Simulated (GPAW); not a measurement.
# Polarising 2H-TiCl2 monolayer with a field along the normal

The dipole of the cell at several fields, atoms fixed. What does the strongest field give, and what length does the slope stand for?

How it was computed: GPAW 26.7.0, plane waves (400 eV), PAW setups, PBE, 9×9 mesh, a dipole layer in the vacuum; geometry relaxed without an applied field with GPAW. The cell's area is 9.27 Å², and e/ε0 = 180.95 V Å.

What came out, but for one run:

| field (V/Å) | dipole (e Å) |
| --- | --- |
| −0.2 | −0.0474 |
| −0.1 | −0.0237 |
| −0.05 | −0.0118 |
| 0.05 | 0.0118 |
| 0.1 | 0.0237 |
| 0.2 | 0.0474 |
| 0.3 | ? |

**Question.** What is the dipole at 0.3 V/Å?

A: A line through the 6 points has the slope α = 0.237 e Å per V/Å and the intercept p₀ = 0.0000 e Å (r.m.s. residual 2.8e−05). At 0.3 V/Å it gives p = 0.0000 + 0.237 × 0.3 = 0.0711 e Å; the run gives 0.0711 e Å, so the response stays linear to 0.0 % of the induced part. Dividing by ε0 and the area: α/(ε0 A) = 0.237 × 180.95 / 9.27 = 4.62 Å, against 3.17 Å between the outer nuclei. For a gapped layer this length is t(1 − 1/ε), so it fixes ε only once a thickness t is chosen.

Caveats: This is the electronic response alone; ions that move would add to it in polar layers. No run was spin-polarised, so magnetic states weren't tested.

Wall times in the study that this comes from, which may hold more runs than are used here (GPAW, PBE, TiCl2, 3 atoms, k-mesh 9×9), all on 1 thread of Arm Neoverse V1, shared host:

| run | cutoff | runs | wall time |
| --- | --- | --- | --- |
| relaxation | 600 eV | 1 | 3.8 min |
| whole script | 400 eV | 8 | 20 to 71 s each |
